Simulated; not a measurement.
# Honeycomb AlP monolayer in a perpendicular field, part 2 of 2

Wanted: the out-of-plane response of the honeycomb AlP monolayer. A positive field points along +c.

Plane-wave DFT, PBE-D3(BJ), built-in PAW.

So far. Step 2 (Relaxation): The lattice constant a goes from 3.940 to 3.927 Å.

## (3) Atoms held, field 0, start network

A sawtooth potential applies the field, turning back in the middle of the vacuum. With the dipole correction the typed value is the field outside the slab. The induced dipole is small, so the SCF threshold is tight.

The cell differs from the one that the last finished run ended in (c 31.600 → 18.002 Å).

The input, input.yaml:

```yaml
crystal:
  lattice:
    - [3.9273299039, 0.0, 0.0]
    - [-1.9636649519, 3.4011674658, 0.0]
    - [0.0, 0.0, 18.0021894927]
  atoms:
    - { symbol: P, position: [0.6666666667, 0.3333333333, 0.4999391882] }
    - { symbol: Al, position: [0.3333333333, 0.6666666667, 0.5000608118] }
kpoints:
  mp_grid: { grid: [12, 12, 1] }
  band_path:
    path: [[0, 0, 0], [0.5, 0, 0], [0.33333333, 0.33333333, 0], [0, 0, 0]]
    npoints: 16
hamiltonian:
  xc: pbe
  dispersion: d3bj
scf:
  occupations: { method: fermi_dirac, width: 0.02585 }
  convergence: { dr2_threshold: 1.0e-10 }
efield:
  axis: 3
  dipole_correction: true
  ramp_position: 0.97
  ramp_width: 0.06
  amplitude: 0
output:
  dos: { projected: true, e_range: [-6, 5] }
  write_potential: true
  write_density: true
  volumetric_format: npy
  elf: true
```

Run with:

```
> dft run input.yaml --threads 2 --pin off --max-ram 3072MiB --backend cpu --events-out ev --progress --plain --runs-dir out
```

Numbers of over 12 decimals in the logs are rounded to 6 here.

The program printed:

```text
[...]
Crystal: 2 atoms, lattice volume = 240.464 Å³
Basis set: ecut = 420 eV, 4765 PW (Γ)
Bands: 8, of which v1, the nominal top of the filled ones, is band 4 counted from 1 (3 counted from 0)
Symmetry: 6 space group operations
[...]
k-points: 19 of 144 (time reversal used)
[...]
SCF iter   1: F=—  HF=-1293.649320 eV  |F-HF|=—  |Δ(HF+E_count)|=         —  Δρ=1.78e-3  dr2=1.74e-2  ethr=1.77e-3  p=0.000 e·Å  D=3.70e-4 V/Å  ΔV_dip=-0.01 eV  dr2_dipole=4.69e-8  V_vac-E_F(+/−)=3.88/3.88 eV  ⟨swp⟩=9.3  Hψ=1748  notcnv=0
efield: sawtooth ramp at fractional position 0.9700 (set: `efield.ramp_position`, or a place that a band, a saddle search or an elastic batch's reference lends), width 0.0600; the density the first Hamiltonian is built on has a dipole p = 0.000 e·Å; the dipole correction subtracts the counter field D = 3.70e-4 V/Å, which shifts the + side's vacuum level by -0.01 eV against the − side's; the planar-averaged density in the ramp window peaks in size at 1.3e-5 e/Å³
[...]
SCF iter   2: F=—  HF=-1293.645757 eV  |F-HF|=—  |Δ(HF+E_count)|=   3.56e-3  Δρ=5.85e-4  dr2=1.32e-3  ethr=2.17e-4  p=0.000 e·Å  D=2.37e-4 V/Å  ΔV_dip=-0.00 eV  dr2_dipole=7.19e-8  V_vac-E_F(+/−)=4.10/4.11 eV  ⟨swp⟩=3.2  Hψ=459  notcnv=0
[...]
SCF iter   9: F=-1293.646045 eV  HF=-1293.646045 eV  |F-HF|=4.55e-13  |Δ(HF+E_count)|=  6.48e-11  Δρ=1.78e-8  dr2=1.12e-12  ethr=1.25e-12  p=0.000 e·Å  D=3.26e-4 V/Å  ΔV_dip=-0.01 eV  dr2_dipole=3.11e-14  V_vac-E_F(+/−)=4.18/4.19 eV  ⟨swp⟩=4.5  Hψ=625  notcnv=0
SCF 1 converged in 9 iterations: F = -1293.646045 eV  dr2 = 1.12e-12
[...]
NSCF: frozen V_eff on 49 k-points
efield: sawtooth ramp at fractional position 0.9700 (kept from the solve that this one continues, or follows in the run), width 0.0600; the density the first Hamiltonian is built on has a dipole p = 0.000 e·Å; the dipole correction subtracts the counter field D = 3.26e-4 V/Å, which shifts the + side's vacuum level by -0.01 eV against the − side's; the planar-averaged density in the ramp window peaks in size at 1.5e-8 e/Å³
[...]
SCF converged after 9 iterations
Free energy (F): -1293.646045 eV
[...]
Internal energy: -1293.646045 eV  (E = F + TS)
E sigma→0 (E₀):  -1293.646045 eV
Fermi energy:    -2.404544 eV
Dipole field:    D = 0.000325 V/Å  (p = 0.000432 e·Å, saw-weighted, corrected)
Work function:   Φ+ = 4.1817 eV   Φ− = 4.1876 eV
Levels:          The Fermi level and band energies are counted from a zero that moves with the ramp; work functions are not
[...]
--- Band table (eV; the first three rows and the last of 19) ---
[...]
```

Elapsed: 5.5 s, on 2 threads of Arm Neoverse V1, shared host; peak memory 0.38 GiB; 10 s of CPU time.

The column dr2 measures how far the density is from self-consistency, as an energy; F and HF (Harris–Foulkes) agree once it is small.

Numbers from this step:

* dipole along the normal: 4.32e-4 e·Å
* gap along the path: 2.349 eV
* smallest direct gap along the path: 2.656 eV
* ionisation energy, upper face: 5.350 eV
* electron affinity, upper face: 3.001 eV
* gap, the smaller of path and mesh: 2.349 eV

Running mean over a fixed 2.7 Å (it still follows the layers) of the planar mean; the ramp of the sawtooth is left out. Electron's electrostatic potential energy less the Fermi level against z:

```
z (Å)  electron's electrostatic potential energy less the Fermi level (eV)
 2.88                                                                 4.19
 3.17                                                                 4.19
 3.60                                                                 4.19
 3.89                                                                 4.19
 4.18                                                                 4.19
 4.46                                                                 4.19
 4.90                                                                 4.18
 5.18                                                                 4.18
 5.47                                                                 4.16
 5.90                                                                 4.11
 6.19                                                                 4.03
 6.48                                                                 3.84
 6.91                                                                 3.09
 7.20                                                                 1.99
 7.49                                                                0.420
 7.78                                                                -1.32
 8.21                                                                -3.49
 8.50                                                                -4.29
 8.79                                                                -4.63
 9.22                                                                -4.63
 9.51                                                                -4.29
 9.79                                                                -3.50
10.23                                                                -1.32
10.51                                                                0.420
10.80                                                                 1.99
11.09                                                                 3.09
11.52                                                                 3.83
11.81                                                                 4.02
12.10                                                                 4.11
12.53                                                                 4.16
12.82                                                                 4.17
13.11                                                                 4.18
13.54                                                                 4.18
13.83                                                                 4.18
14.11                                                                 4.18
14.40                                                                 4.18
14.83                                                                 4.18
15.12                                                                 4.18
```

The density of states has structure finer than the step of the table below, so its rows give means over 0.25 eV, whole bins alone (the curve runs from -6 to 3.07 eV). Peaks (eV: height): -3.020: 2.47, -2.750: 3.14, -2.470: 2.51, -1.480: 3.66, 1.550: 6.32.

The density of states by energy, zero at the Fermi level of the run, which the smearing sets inside the gap; means over each step:

```
energy (eV)  density of states (states/eV a cell)
      -5.75                                 0.751
      -5.50                                 0.554
      -5.25                                 0.484
      -5.00                                 0.409
      -4.75                                 0.361
      -4.50                                 0.760
      -4.25                                 0.805
      -4.00                                 0.878
      -3.75                                 0.961
      -3.50                                  1.11
      -3.25                                  1.76
      -3.00                                  1.55
      -2.75                                  1.84
      -2.50                                  1.69
      -2.25                                  1.48
      -2.00                                 0.984
      -1.75                                  1.24
      -1.50                                  1.95
      -1.25                                 0.847
      -1.00                                     0
      -0.75                                     0
      -0.50                                     0
      -0.25                                     0
       0.00                                     0
       0.25                                     0
       0.50                                     0
       0.75                                     0
       1.00                                     0
       1.25                                 0.390
       1.50                                  2.51
       1.75                                  2.58
       2.00                                  2.23
       2.25                                  1.58
       2.50                                  1.14
       2.75                                 0.930
```

Layers: AlP from below. Projected DOS per atom against energy from the Fermi level; read off at these points:

energy from the Fermi level (eV), projected DOS per atom (states/eV) and a bar:
```
    -5.96       0.45 #########
    -5.69       0.35 #######
    -5.33       0.25 #####
    -5.06       0.22 ####
    -4.70       0.17 ###
    -4.43       0.42 ########
    -4.07       0.42 ########
    -3.80       0.47 #########
    -3.44       0.57 ###########
    -3.17       0.97 ##################
    -2.90       0.50 #########
    -2.81       1.19 ######################
    -2.54       0.86 ################
    -2.45       1.07 ####################
    -2.27       0.72 ##############
    -1.91       0.51 ##########
    -1.64       0.71 #############
    -1.46       1.25 ########################
    -1.28       0.64 ############
    -1.01       0.00 
    -0.65       0.00 
    -0.38       0.00 
    -0.02       0.00 
     0.25       0.00 
     0.52       0.00 
     0.88       0.00 
     1.15       0.00 
     1.51       1.49 ############################
     1.60       1.59 ##############################
     1.78       1.08 ####################
     2.14       0.87 ################
     2.41       0.53 ##########
     2.77       0.36 #######
     3.04       0.50 #########
```

Electronic bands along the path, in eV, zero at the Fermi level of the run, which the smearing sets inside the gap:

```
  point  band 2  band 3  band 4  band 5  band 6  band 7  band 8
      Γ   -3.07   -2.11   -2.11    1.22    3.25    3.40    3.40
halfway   -4.59   -2.69   -2.48    1.79    3.40    3.59    4.95
      M   -6.45   -3.11   -1.48    1.18    1.45    5.67    6.13
halfway   -6.34   -3.97   -1.35    1.51    2.63    5.05    5.70
      K   -6.23   -4.67   -1.17    1.50    4.23    4.75    5.16
halfway   -4.89   -3.20   -2.29    2.89    3.10    3.37    4.30
      Γ   -3.07   -2.11   -2.11    1.22    3.25    3.40    3.40
```

The electronic bands as a text plot (rows in eV, shown from -6.4 to 3.4 only):

```
    3.2 |++++++++   +                            ++++++++++++++++
    2.8 |            +             ++              ++++
    2.4 |             ++          +              ++    +++
    2.0 |    +++++++    ++       +             ++         +++
    1.6 |  ++       +++++ +++++++++++++++++++++              ++
    1.1 |++              ++++++                                ++
    0.7 |
    0.3 |
   -0.1 |
   -0.5 |
   -0.9 |
   -1.3 |                   *******************
   -1.7 |               ****                   ****
   -2.1 |******     ****                           ***      *****
   -2.6 |  **  *****                                  ****** **
   -3.0 |*******    ***********                       *   *******
   -3.4 |      *               ***                 ***    **
   -3.8 |       *                 **            ***      *
   -4.2 |        **                 **       ***       **
   -4.6 |          *                  *******         *
   -5.0 |           *                               **
   -5.4 |            ***                         ***
   -5.8 |               *                      **
   -6.2 |                **********************
         Γ                   M           K                      Γ
```

ELF in the ca plane at fractional y = 0.333, with atoms of P within 0.2 Å of it. It is the smooth field of the valence electrons, not physical close to the nuclei.

Values, 5 rows by 16 columns, each cell a mean:
```
0.00 0.00 0.00 0.00 0.00 0.07 0.47 0.79 0.78 0.56 0.11 0.00 0.00 0.00 0.00 0.00
0.00 0.00 0.00 0.00 0.01 0.14 0.63 0.57 0.43 0.70 0.21 0.01 0.00 0.00 0.00 0.00
0.00 0.00 0.00 0.00 0.00 0.08 0.50 0.78 0.76 0.59 0.12 0.01 0.00 0.00 0.00 0.00
0.00 0.00 0.00 0.00 0.00 0.01 0.16 0.50 0.53 0.22 0.02 0.00 0.00 0.00 0.00 0.00
0.00 0.00 0.00 0.00 0.00 0.01 0.14 0.46 0.49 0.19 0.02 0.00 0.00 0.00 0.00 0.00
```
Columns run along c (18.0 Å), rows up along a (3.9 Å). Atoms in or near the plane, at fractional coordinates: P at (0.50, 0.67).

Electrostatic potential energy in the ca plane at fractional y = 0.333, with atoms of P within 0.2 Å of it. With pseudopotentials it is smooth inside the atoms' cores, unlike the true potential.

Ten even steps from '0' (-18 eV) to '9' (2 eV), each cell a mean:
```
99999999999999999998744589999999999999999999
99999999999999999998300169999999999999999999
99999999999999999996000038999999999999999999
99999999999999999997100048999999999999999999
99999999999999999998510279999999999999999999
99999999999999999999766789999999999999999999
99999999999999999998766789999999999999999999
99999999999999999998765689999999999999999999
99999999999999999998766789999999999999999999
```
Columns run along c (18.0 Å; values clipped at the 3rd and 97th percentile), rows up along a (3.9 Å). Atoms in or near the plane, at fractional coordinates: P at (0.50, 0.67).

Valence density in the ca plane at fractional y = 0.333, with atoms of P within 0.2 Å of it. It is the smooth field of the valence electrons, not physical close to the nuclei.

Ten steps, logarithmic in the rise over the least value, from '0' (0.00 e/Å³) to '9' (0.67 e/Å³), each cell a mean:
```
00000000000000001246899875310000000000000000
00000000000000001357999986421000000000000000
00000000000000001358987997421000000000000000
00000000000000001358998996421000000000000000
00000000000000001357999986420000000000000000
00000000000000001246788865310000000000000000
00000000000000000134677654210000000000000000
00000000000000000134566653210000000000000000
00000000000000001235677764210000000000000000
```
Columns run along c (18.0 Å), rows up along a (3.9 Å). Atoms in or near the plane, at fractional coordinates: P at (0.50, 0.67).

The gap is 2.35 eV, with the valence edge 5.35 eV and the conduction edge 3.00 eV under the upper vacuum level.

## (4) Atoms held, field 0.1 V/Å

Edit input.yaml of step 3 so:

```diff
@@ -22,7 +22,6 @@
   dipole_correction: true
-  ramp_position: 0.97
-  ramp_width: 0.06
-  amplitude: 0
+  ramp_position: 0.9395
+  ramp_width: 0.1212
+  amplitude: 0.1
 output:
-  dos: { projected: true, e_range: [-6, 5] }
   write_potential: true
@@ -30,2 +29 @@
   volumetric_format: npy
-  elf: true
```

The program printed:

```text
[...]
Crystal: 2 atoms, lattice volume = 240.464 Å³
Basis set: ecut = 420 eV, 4765 PW (Γ)
Bands: 8, of which v1, the nominal top of the filled ones, is band 4 counted from 1 (3 counted from 0)
Symmetry: 6 space group operations
[...]
k-points: 19 of 144 (time reversal used)
[...]
Free energy (F): -1293.647215 eV
[...]
Internal energy: -1293.647215 eV  (E = F + TS)
E sigma→0 (E₀):  -1293.647215 eV
Fermi energy:    -2.405383 eV
Dipole field:    D = 0.017279 V/Å  (p = 0.022962 e·Å, saw-weighted, corrected)
Work function:   not extracted (applied field tilts the vacuum); planar V_es + V_field profile in the machine report
[...]
--- Band table (eV; the first three rows and the last of 19) ---
[...]
[key lines of the parts left out:]
SCF converged after 10 iterations
```

Elapsed: 5.1 s, on 2 threads; peak memory 0.36 GiB.

The dipole is 0.0230 e·Å, and the gap 2.349 eV.

## (5) Single point, field -0.1 V/Å

Edit input.yaml of step 4 so:

```diff
@@ -24,3 +24,3 @@
   ramp_width: 0.1212
-  amplitude: 0.1
+  amplitude: -0.1
 output:
```

The program printed:

```text
[...]
Crystal: 2 atoms, lattice volume = 240.464 Å³
Basis set: ecut = 420 eV, 4765 PW (Γ)
Bands: 8, of which v1, the nominal top of the filled ones, is band 4 counted from 1 (3 counted from 0)
Symmetry: 6 space group operations
[...]
k-points: 19 of 144 (time reversal used)
[...]
Free energy (F): -1293.647128 eV
[...]
Internal energy: -1293.647128 eV  (E = F + TS)
E sigma→0 (E₀):  -1293.647128 eV
Fermi energy:    -2.405169 eV
Dipole field:    D = -0.016630 V/Å  (p = -0.022100 e·Å, saw-weighted, corrected)
Work function:   not extracted (applied field tilts the vacuum); planar V_es + V_field profile in the machine report
[...]
--- Band table (eV; the first three rows and the last of 19) ---
[...]
[key lines of the parts left out:]
SCF converged after 10 iterations
```

Run time: 6.1 s. Hardware: 2 threads; peak memory 0.36 GiB; 12 s of CPU time.

The dipole is -0.0221 e·Å, and the gap 2.349 eV.

## (6) Response, atoms held

This step: plane-wave DFT, PBE-D3(BJ), built-in PAW; response to a field along the normal, atoms held.

The dipoles give the slope, and the difference of two potentials shows where the field is screened.

This step gave:

```yaml
equivalent_conductor_thickness_p_eps_0ae: 3.052 Å
distance_between_the_outer_atoms: 0.002189 Å
```

Table of dipole of the cell by applied field:

```
applied field (V/Å)  dipole of the cell (e·Å)
            -0.1000                   -0.0221
             0.0000                    4.3e-4
             0.1000                    0.0230
```

Local field over the applied field, running mean. From the potentials at -0.1 and 0.1 V/Å; running mean over 2.5 Å. The local field over applied field by z:

```
z (Å)  local field over applied field
  4.5                           0.996
  5.0                           0.989
  5.5                           0.971
  6.0                           0.927
  6.5                           0.834
  7.0                           0.680
  7.5                           0.496
  8.0                           0.324
  8.5                           0.177
  9.0                           0.115
  9.5                           0.176
 10.0                           0.323
 10.5                           0.495
 11.0                           0.679
 11.5                           0.833
 12.0                           0.926
 12.5                           0.971
 13.0                           0.989
 13.5                           0.996
```

Electrons, planar mean, per unit field. The induced electron density by z:

```
z (Å)  induced electron density (e/Å³ per V/Å)
  4.5                                   1.6e-5
  5.0                                   4.8e-5
  5.5                                   1.4e-4
  6.0                                   3.7e-4
  6.5                                   9.1e-4
  7.0                                  0.00202
  7.5                                  0.00344
  8.0                                  0.00328
  8.5                                   3.5e-4
  9.0                                  -2.6e-6
  9.5                                  -3.4e-4
 10.0                                 -0.00327
 10.5                                 -0.00345
 11.0                                 -0.00202
 11.5                                  -9.2e-4
 12.0                                  -3.7e-4
 12.5                                  -1.4e-4
 13.0                                  -4.8e-5
 13.5                                  -1.6e-5
```

The smaller of the gaps on the path and on the k-mesh, counted as 0 under 0.03 eV. The gap stays at 2.35 eV for applied field from -0.1 to 0.1 V/Å.

By hand: between -0.1 and 0.1 V/Å the dipole changes by 0.04506 e·Å, a slope of 0.2253 e·Å²/V. A perfect conductor of thickness t has p = ε₀AEt, so t = 180.95 × 0.2253 / 13.358 = 3.05 Å (e/ε₀ = 180.95 V·Å, A in Å²).

The induced dipole is that of a conductor 3.05 Å thick.

## (7) Outcome

| Property | Result |
| --- | --- |
| gap without field | 2.35 eV |
| ionisation energy, upper face | 5.35 eV |
| electron affinity, upper face | 3.00 eV |
| equivalent conductor thickness, atoms held | 3.05 Å |

What this shows: The induced dipole equals that of a perfect conductor 3.05 Å thick, for a flat layer of atoms; an out-of-plane ε follows only once a thickness t is chosen, by 1 − 1/ε = 3.05 Å / t. The gap stays within 0.01 eV of 2.35 eV over the fields run, up to 0.1 V/Å in size. Semilocal functionals give gaps that are too small, and excitons are not included.

[Logs are printed without paths, hosts, clocks, repeated set-up lines and the standing remarks that a program may print on its own settings, such as how far it seeks lower states.]

[Hosts, paths, dates, database ids (printed as entryN), source tags and the programs' standing remarks are cut or masked in the printed files.]

[Maps of the electrostatic potential energy from the program leave out the sawtooth potential of an applied field or a dipole correction, so their vacuum need not be flat; planar profiles and work functions include it.]

[The density of states shown here was stored with 400 of the rows of the run's finer table, so its peaks can read low, often by over a quarter, or be missed, and its means over a window can be off by a tenth or more.]
